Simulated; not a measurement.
# Scatterers in a linear La chain, part 2 of 6

Wanted: T(E), conductance and thermopower of the chain with each of a few defects.

DFT PBEsol, plane waves, PAW; relaxation of a chain's period (the session's first sound run).

So far. Step 2 (Relaxing the period): The cell's length comes to 2.920 Å with no moment. That is -24 % against the start, more than a small adjustment.

### Step 3. Bands of the perfect wire

This step: DFT PBEsol, plane waves, PAW; channels and complex bands of a perfect chain.

At the relaxed period the Bloch states of the perfect chain are found at each energy: those that move forward count the open channels, and those that decay describe how a disturbance dies away inside the wire itself. An energy step of 0.035 eV is under the 0.039 eV that the program asks for its thermal average at 300 K.

input.yaml reads:

```yaml
crystal:
  lattice:
    - [7.5, 0.0, 0.0]
    - [0.0, 7.5, 0.0]
    - [0.0, 0.0, 2.9196572755]
  atoms:
    - { symbol: La, position: [0.5, 0.5, 0.0] }
kpoints:
  mp_grid: { grid: [1, 1, 28] }
scf:
  occupations: { method: fermi_dirac, width: 0.05 }
hamiltonian:
  xc: pbesol
output:
  transmission:
    e_range: [-2, 2]
    de: 0.035
    kmesh: [1, 1]
    reduced_basis: true
    leads: [[0, 0]]
```

Run with:

```sh
$ dft run input.yaml --threads 4 --pin off --max-ram 8192MiB --backend cpu --events-out ev --progress --plain --runs-dir out
```

Numbers of over 12 decimals in the logs are rounded to 6 here.

What it wrote:

```text
[...]
Crystal: 1 atoms, lattice volume = 164.231 Å³
Basis set: ecut = 420 eV, 3225 PW (Γ)
Bands: 10, of which v1, the nominal top of the filled ones, is band 6 counted from 1 (5 counted from 0)
Symmetry: 16 space group operations
[...]
k-points: 15 of 28
[...]
SCF iter   1: F=—  HF=-6158.942823 eV  |F-HF|=—  |Δ(HF+E_count)|=         —  Δρ=6.10e-3  dr2=8.61e-2  ethr=1.77e-3  ⟨swp⟩=4.3  Hψ=808  notcnv=0
[...]
SCF iter   8: F=-6158.953859 eV  HF=-6158.953859 eV  |F-HF|=4.14e-9  |Δ(HF+E_count)|=   3.85e-8  Δρ=2.68e-6  dr2=1.37e-8  ethr=9.09e-10  ⟨swp⟩=3.3  Hψ=544  notcnv=0
SCF 1 converged in 8 iterations: F = -6158.953859 eV  dr2 = 1.37e-8
[...]
transmission: 4 of 24 steps passed
transmission: 8 of 24 steps passed
[...]
transmission: 24 of 24 steps passed
SCF converged after 8 iterations
Free energy (F): -6158.953859 eV
[...]
Internal energy: -6158.934855 eV  (E = F + TS)
E sigma→0 (E₀):  -6158.944357 eV
Entropy (-TS):   -0.019004 eV (-19.004 meV/atom)
Fermi energy:    0.089810 eV
[...]
--- Band table (eV; the first three rows and the last of 15) ---
[...]
--- Transmission ---
  basis      : 497 plane waves across, 4 finite elements along
  points     : 1, standing for a mesh of 1 x 1
  filling    : by the input's occupations and mesh, since the crystals that have channels conduct as metals do. If one of these is a semiconductor, that mesh has misplaced its level
  energies   : 115 from -2.000000 to 1.990000 eV about the Fermi level, 0.035000 eV apart; the leads are filled to 0.000000 eV, and channels, transmission and decay are at -0.005000 eV
  crystal 0  : La1, at the sites [0, 0], period 2.9197 Å: whole cells are its period
    offset         : up to 0.0000 Å between an atom of the period and one for which it stands
    filled         : 20.3 meV over the level at which it is neutral
    channels       : 4.000000e0 a spin
    conductance    : 5.5098e14 S/m² at 300 K; may be off by some 0.0 % by where its bands' edges are placed, 0.0 % from the distance to neutral
```

Elapsed: 16 s, on 4 threads of Arm Neoverse V2, shared host; peak memory 0.52 GiB.

In the SCF lines HF is the Harris–Foulkes energy and dr2 the Hartree energy of the density residual, in eV; the loop may stop once dr2 is under the threshold and the program's other checks hold. Hψ counts applications of the Hamiltonian.

Numbers from this step:

```yaml
energy_at_zero_smearing: -6158.9444 eV
channels_at_the_energy_nearest_the_fermi_level_one_spin: 4
conductance_of_the_lead_as_this_run_defines_it: 4.000 G₀
band_gap: 0 eV
```

Open channels of the lead, one spin against energy, zero at the Fermi level:

| energy (eV) | open channels of the lead, one spin |
| --- | --- |
| -1.195 | 0 |
| -0.985 | 2 |
| -0.810 | 3 |
| -0.600 | 4 |
| -0.390 | 4 |
| -0.215 | 4 |
| -0.005 | 4 |
| 0.205 | 4 |
| 0.415 | 5 |
| 0.590 | 6 |
| 0.800 | 6 |
| 1.010 | 5 |
| 1.185 | 3 |
| 1.395 | 1 |
| 1.605 | 1 |
| 1.815 | 3 |

The slowest values at each energy, most degenerate partners merged, listed up to 1.5 1/Å. Im kz of the slowest decaying states against energy, zero at the Fermi level:

| energy (eV) | decay 1 (Å⁻¹) | decay 2 (Å⁻¹) | decay 3 (Å⁻¹) | decay 4 (Å⁻¹) |
| --- | --- | --- | --- | --- |
| -2.000 | 0.247 | 0.386 | 0.584 | 0.862 |
| -1.790 | 0.226 | 0.346 | 0.531 | 0.824 |
| -1.615 | 0.205 | 0.307 | 0.482 | 0.792 |
| -1.405 | 0.175 | 0.250 | 0.415 | 0.750 |
| -1.195 | 0.134 | 0.172 | 0.336 | 0.705 |
| -0.985 | 0.0270 | 0.237 | 0.657 | 0.763 |
| -0.810 | 0.142 | 0.613 | 0.724 | 0.942 |
| -0.600 | 0.554 | 0.673 | 0.909 | 1.08 |
| -0.390 | 0.487 | 0.616 | 0.875 | 1.06 |
| -0.215 | 0.421 | 0.563 | 0.845 | 1.04 |
| -0.005 | 0.320 | 0.489 | 0.806 | 1.01 |
| 0.205 | 0.155 | 0.397 | 0.763 | 0.983 |
| 0.415 | 0.263 | 0.715 | 0.956 | 1.04 |
| 0.590 | 0.669 | 0.933 | 0.989 | 1.02 |
| 0.800 | 0.6 | 0.904 | 0.905 | 0.908 |
| 1.010 | 0.0822 | 0.487 | 0.736 | 0.772 |
| 1.185 | 0.372 | 0.448 | 0.520 | 0.745 |
| 1.395 | 0.136 | 0.423 | 0.430 | 0.468 |
| 1.605 | 0.404 | 0.414 | 0.456 | 0.494 |
| 1.815 | 0.327 | 0.399 | 0.471 | 0.599 |

By hand: the program gives 5.5098 × 10^14 S/m² over the cell's cross-section of 56.25 Å² = 5.625 × 10^-19 m², so one cell conducts 3.099 × 10^-4 S. Divided by G0 = 2e²/h = 7.748 × 10^-5 S this is 4.00 G0, a resistance of 3.23 kΩ.

At the computed energy nearest the Fermi level there are 4 channels a spin, and the thermal average gives 4.00 G₀.

### Step 4. Relaxation of the scattering region, 12 atoms, defect one La replaced by Mg

This step: DFT PBEsol, plane waves, PAW; relaxation of a junction in a chain, ends held.

System of this step: linear La chain, one La replaced by Mg. The cell holds 12 atoms: 11 La and 1 Mg. Cell: a = 7.500 Å, b = 7.500 Å, c = 33.848 Å, α = 90.0°, β = 90.0°, γ = 90.0°. Regions: held atoms, 8 atoms (8 La); free atoms, 4 atoms (3 La and 1 Mg). Vacuum lies along a and b. The structure's axis is c.

4 atoms at the defect are free to relax, while 8 stay where the perfect chain has them, so that the ends still repeat as a lead.

input.yaml reads:

```yaml
crystal:
  lattice:
    - [7.5, 0.0, 0.0]
    - [0.0, 7.5, 0.0]
    - [0.0, 0.0, 33.8478873055]
  atoms:
    - { symbol: La, position: [0.5, 0.5, 0.0] }
    - { symbol: La, position: [0.5, 0.5, 0.086258184] }
    - { symbol: La, position: [0.5, 0.5, 0.172516367] }
    - { symbol: La, position: [0.5, 0.5, 0.258774551] }
    - { symbol: La, position: [0.5, 0.5, 0.345032734] }
    - { symbol: La, position: [0.5, 0.5, 0.431290918] }
    - { symbol: Mg, position: [0.5, 0.5, 0.5] }
    - { symbol: La, position: [0.5, 0.5, 0.568709082] }
    - { symbol: La, position: [0.5, 0.5, 0.654967266] }
    - { symbol: La, position: [0.5, 0.5, 0.741225449] }
    - { symbol: La, position: [0.5, 0.5, 0.827483633] }
    - { symbol: La, position: [0.5, 0.5, 0.913741816] }
kpoints:
  mp_grid: { grid: [1, 1, 2] }
scf:
  occupations: { method: fermi_dirac, width: 0.05 }
hamiltonian:
  xc: pbesol
relax:
  constraints: [{ sites: [0, 1, 2, 3, 8, 9, 10, 11] }]
  f_tol: 0.03
  max_steps: 40
```

What it wrote:

```text
Warning: crystal.symmetry: narrowed to the stabiliser of the relax constraints — unitary ops 16 → 8; lowered at sites 4, 8 (the operations that carried what is held of a site onto what its image site leaves free; the constrained walk keeps no symmetry that its constraints do not admit)
[...]
Crystal: 12 atoms, lattice volume = 1903.944 Å³
Basis set: ecut = 420 eV, 37249 PW (Γ), exchange–correlation on 108×108×480 points (8 copies of the dense FFT grid, shifted against one another)
Bands: 79, of which v1, the nominal top of the filled ones, is band 66 counted from 1 (65 counted from 0)
Symmetry: 8 space group operations
k-points: 2
[...]
SCF iter   1: F=—  HF=-69655.008403 eV  |F-HF|=—  |Δ(HF+E_count)|=         —  Δρ=7.25e-3  dr2=9.95e0  ethr=1.77e-3  ⟨swp⟩=10.5  Hψ=938  notcnv=0
[...]
SCF iter   9: F=-69654.954225 eV  HF=-69654.954229 eV  |F-HF|=3.76e-6  |Δ(HF+E_count)|=   1.54e-6  Δρ=1.05e-5  dr2=5.78e-6  ethr=1.72e-8  ⟨swp⟩=6.0  Hψ=622  notcnv=0
SCF 1 converged in 9 iterations: F = -69654.954225 eV  dr2 = 5.78e-6
[...]
relax step   1: F+E_penalty+E_count = -69654.95422548 eV  Δ(F+E_penalty+E_count) = +0.000e0 eV  max|allowed force component| = 6.299e0 eV/Å  Δτ_max = 0.0000 Å  (9 SCF iters, dr2 threshold 2.25e-5 eV, accepted)
[...]
SCF iter   1: F=—  HF=-69657.679008 eV  |F-HF|=—  |Δ(HF+E_count)|=         —  Δρ=9.52e-3  dr2=7.12e0  ethr=3.10e-3  ⟨swp⟩=8.5  Hψ=603  notcnv=0
[...]
SCF iter   9: F=-69656.831977 eV  HF=-69656.831992 eV  |F-HF|=1.53e-5  |Δ(HF+E_count)|=   2.87e-7  Δρ=1.67e-5  dr2=1.85e-5  ethr=7.63e-8  ⟨swp⟩=3.5  Hψ=537  notcnv=0
SCF 2 converged in 9 iterations: F = -69656.831977 eV  dr2 = 1.85e-5
[...]
relax step   2: F+E_penalty+E_count = -69656.83197698 eV  Δ(F+E_penalty+E_count) = -1.878e0 eV  max|allowed force component| = 3.362e0 eV/Å  Δτ_max = 0.1950 Å  (9 SCF iters, dr2 threshold 1.00e-4 eV, accepted)
SCF iter   1: F=—  HF=-69658.370667 eV  |F-HF|=—  |Δ(HF+E_count)|=         —  Δρ=1.06e-2  dr2=7.65e0  ethr=3.10e-3  ⟨swp⟩=8.0  Hψ=609  notcnv=0
[...]
SCF iter   9: F=-69657.463835 eV  HF=-69657.463897 eV  |F-HF|=6.15e-5  |Δ(HF+E_count)|=   1.08e-5  Δρ=2.50e-5  dr2=6.83e-5  ethr=7.63e-8  ⟨swp⟩=5.0  Hψ=717  notcnv=0
SCF 3 converged in 9 iterations: F = -69657.463835 eV  dr2 = 6.83e-5
[...]
relax step   3: F+E_penalty+E_count = -69657.46383512 eV  Δ(F+E_penalty+E_count) = -6.319e-1 eV  max|allowed force component| = 1.686e0 eV/Å  Δτ_max = 0.1982 Å  (9 SCF iters, dr2 threshold 1.00e-4 eV, accepted)
[...]
relax step   4: F+E_penalty+E_count = -69657.64933097 eV  Δ(F+E_penalty+E_count) = -1.855e-1 eV  max|allowed force component| = 2.614e-1 eV/Å  Δτ_max = 0.1886 Å  (9 SCF iters, dr2 threshold 1.00e-4 eV, accepted)
[...]
relax step   5: F+E_penalty+E_count = -69657.65764515 eV  Δ(F+E_penalty+E_count) = -8.314e-3 eV  max|allowed force component| = 2.087e-1 eV/Å  Δτ_max = 0.0578 Å  (10 SCF iters, dr2 threshold 4.27e-6 eV, accepted)
[...]
relax step   6: F+E_penalty+E_count = -69657.65923136 eV  Δ(F+E_penalty+E_count) = -1.586e-3 eV  max|allowed force component| = 2.157e-2 eV/Å  Δτ_max = 0.0179 Å  (8 SCF iters, dr2 threshold 2.72e-6 eV, accepted)
[...]
SCF iter   4: F=-69657.659233 eV  HF=-69657.659233 eV  |F-HF|=3.13e-8  |Δ(HF+E_count)|=   3.98e-8  Δρ=8.94e-7  dr2=3.91e-8  ethr=7.63e-11  ⟨swp⟩=4.5  Hψ=657  notcnv=0
SCF 7 converged in 4 iterations: F = -69657.659233 eV  dr2 = 3.91e-8
relax step   7: F+E_penalty+E_count = -69657.65923335 eV  Δ(F+E_penalty+E_count) = -1.988e-6 eV  max|allowed force component| = 2.245e-2 eV/Å  Δτ_max = 0.0000 Å  (4 SCF iters, accepted)
SCF converged after 4 iterations
Free energy (F): -69657.659233 eV
[...]
Internal energy: -69657.433075 eV  (E = F + TS)
E sigma→0 (E₀):  -69657.546154 eV
Entropy (-TS):   -0.226159 eV (-18.847 meV/atom)
Fermi energy:    0.049636 eV
[...]
--- Forces (eV/Å), atoms counted from 1 ---
  atom   1  La     0.00000000     0.00000000     0.04622267
  atom   2  La    -0.00000000     0.00000000    -0.01184122
  atom   3  La    -0.00000000     0.00000000    -0.05449536
  atom   4  La     0.00000000     0.00000000    -1.68210655
  atom   5  La     0.00000000     0.00000000    -0.02245308
  atom   6  La     0.00000000     0.00000000     0.01806067
  atom   7  Mg     0.00000000     0.00000000     0.00073418
  atom   8  La    -0.00000000     0.00000000     0.01108727
  atom   9  La    -0.00000000     0.00000000     1.15802945
  atom  10  La     0.00000000     0.00000000     0.61896233
  atom  11  La     0.00000000     0.00000000    -0.01481295
  atom  12  La    -0.00000000     0.00000000    -0.06738831
  max |Σ_I F_I| component: 8.95e-7 eV/Å
--- Relaxed structure (7 steps of the walk, 7 accepted, 0 SCFs on fresh bases) ---
  F+E_penalty+E_count = -69657.65923335 eV   max|allowed force component| = 2.245e-2 eV/Å
  atoms:
    - { symbol: La, position: [0.5, 0.5, 0.0] }
    - { symbol: La, position: [0.5, 0.5, 0.086258184] }
    - { symbol: La, position: [0.5, 0.5, 0.172516] }
    - { symbol: La, position: [0.5, 0.5, 0.258774551] }
    - { symbol: La, position: [0.5, 0.5, 0.338408] }
    - { symbol: La, position: [0.5, 0.5, 0.414596] }
    - { symbol: Mg, position: [0.5, 0.5, 0.497022] }
    - { symbol: La, position: [0.5, 0.5, 0.579044] }
    - { symbol: La, position: [0.5, 0.5, 0.654967] }
    - { symbol: La, position: [0.5, 0.5, 0.741225] }
    - { symbol: La, position: [0.5, 0.5, 0.827483633] }
    - { symbol: La, position: [0.5, 0.5, 0.913742] }
```

Run time: 44 s. Hardware: 4 threads; peak memory 2.5 GiB.

The steps of the relaxation:

| step | energy less that of the first step (eV) | largest force component (eV/Å) |
| --- | --- | --- |
| 1 | 0.0000 | 6.2987 |
| 2 | -1.8778 | 3.3617 |
| 3 | -2.5096 | 1.6863 |
| 4 | -2.6951 | 0.2614 |
| 5 | -2.7034 | 0.2087 |
| 6 | -2.7050 | 0.0216 |
| 7 | -2.7050 | 0.0225 |

The atoms that moved most (Å):

| atom | dx | dy | dz | length |
| --- | --- | --- | --- | --- |
| La6 | 0.000 | 0.000 | -0.565 | 0.565 |
| La8 | 0.000 | 0.000 | 0.350 | 0.350 |
| La5 | 0.000 | 0.000 | -0.224 | 0.224 |
| Mg7 | 0.000 | 0.000 | -0.101 | 0.101 |

Final coordinates:

```cif
data_structure
_symmetry_space_group_name_H-M 'P 1'
_symmetry_Int_Tables_number 1
_cell_length_a 7.5000
_cell_length_b 7.5000
_cell_length_c 33.8479
_cell_angle_alpha 90.000
_cell_angle_beta 90.000
_cell_angle_gamma 90.000
_cell_volume 1903.94
loop_
_atom_site_label
_atom_site_type_symbol
_atom_site_fract_x
_atom_site_fract_y
_atom_site_fract_z
_atom_site_occupancy
La1 La 0.50000 0.50000 0.00000 1
La2 La 0.50000 0.50000 0.08626 1
La3 La 0.50000 0.50000 0.17252 1
La4 La 0.50000 0.50000 0.25877 1
La5 La 0.50000 0.50000 0.33841 1
La6 La 0.50000 0.50000 0.41460 1
Mg7 Mg 0.50000 0.50000 0.49702 1
La8 La 0.50000 0.50000 0.57904 1
La9 La 0.50000 0.50000 0.65497 1
La10 La 0.50000 0.50000 0.74123 1
La11 La 0.50000 0.50000 0.82748 1
La12 La 0.50000 0.50000 0.91374 1
```

Numbers from this step:

```
energy at zero smearing : -69657.5462 eV
```

The largest force component on a free atom ends at 0.022 eV/Å, under the limit of 0.03. Mg ends nearest to La at 2.78 Å and La at 2.79 Å. 1 atom of the wire itself, hydrogen apart, moved by over 0.45 Å, up to 0.57 Å.

(Continued in part 3 of 6.)

[Logs are printed without paths, hosts, clocks, repeated set-up lines and the standing remarks that a program may print on its own settings, such as how far it seeks lower states.]

[Hosts, paths, dates, database ids (printed as entryN), source tags and the programs' standing remarks are cut or masked in the printed files.]
